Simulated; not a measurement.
Entries from a set of simulations; values are calculated unless marked as measured. Some values are withheld and marked by numbers in brackets.

```json
{"subject": "The stack of Ga2Se2 under honeycomb SnS, shifted by a third of the diagonal under a gate", "lattice_ang": [[3.7605, 0.0, 0.0], [-1.8803, 3.2567, 0.0], [0.0, 0.0, 48.3968]], "atoms": [["Se", 0.3333, 0.6667, 0.404], ["Ga", 1.0, 1.0, 0.4284], ["Ga", 1.0, 1.0, 0.479], ["Se", 0.3333, 0.6667, 0.5034], ["S", 1.0, 1.0, 0.566], ["Sn", 0.6667, 0.3333, 0.596]], "method": "plane-wave DFT, PBE-D3(BJ), built-in PAW (and 1 further level or step)", "program": "unnamed code", "settings_of_one_run": "cutoff 420 eV, 54×54×1 k-mesh, Fermi-Dirac occupations, smearing width 0.05 eV, 2 layers, gates one, above, added electrons 0, PAW set soft 2, distance from the layer to a gate 4 Å", "cost": "11 runs, 57 min in all on 4 threads of Arm Neoverse V2, shared host (the runs of this entry)", "notes": "The program’s warnings: xc potential rough in thin density. Spin-orbit coupling is left out, which matters for the bands of elements this heavy.", "results": {"gap_with_uncharged_gates": "1.26 eV", "gate_voltage_at_11x1e13_holes_per_cm2": "[1]", "gate_voltage_at_6x1e13_electrons_per_cm2": "+3.43 V", "total_capacitance_near_9x1e13_holes_per_cm2": "3.04 µF/cm²"}}
```

**Question.** What are the withheld values?

[1] gate voltage at 11×10¹³ holes per cm² (Ga2Se2 under honeycomb SnS, AB): -6.70 V. Putting 11×10¹³ holes per cm² on the layer takes -6.70 V on the gate; how far the Fermi level moves against the bands is taken for single layers without spin and with an even electron count alone.

[Logs are printed without paths, hosts, clocks, repeated set-up lines and the standing remarks that a program may print on its own settings, such as how far it seeks lower states.]

[Hosts, paths, dates, database ids (printed as entryN), source tags and the programs' standing remarks are cut or masked in the printed files.]

[Maps of the electrostatic potential energy from the program leave out the sawtooth potential of an applied field or a dipole correction, so their vacuum need not be flat; planar profiles and work functions include it.]
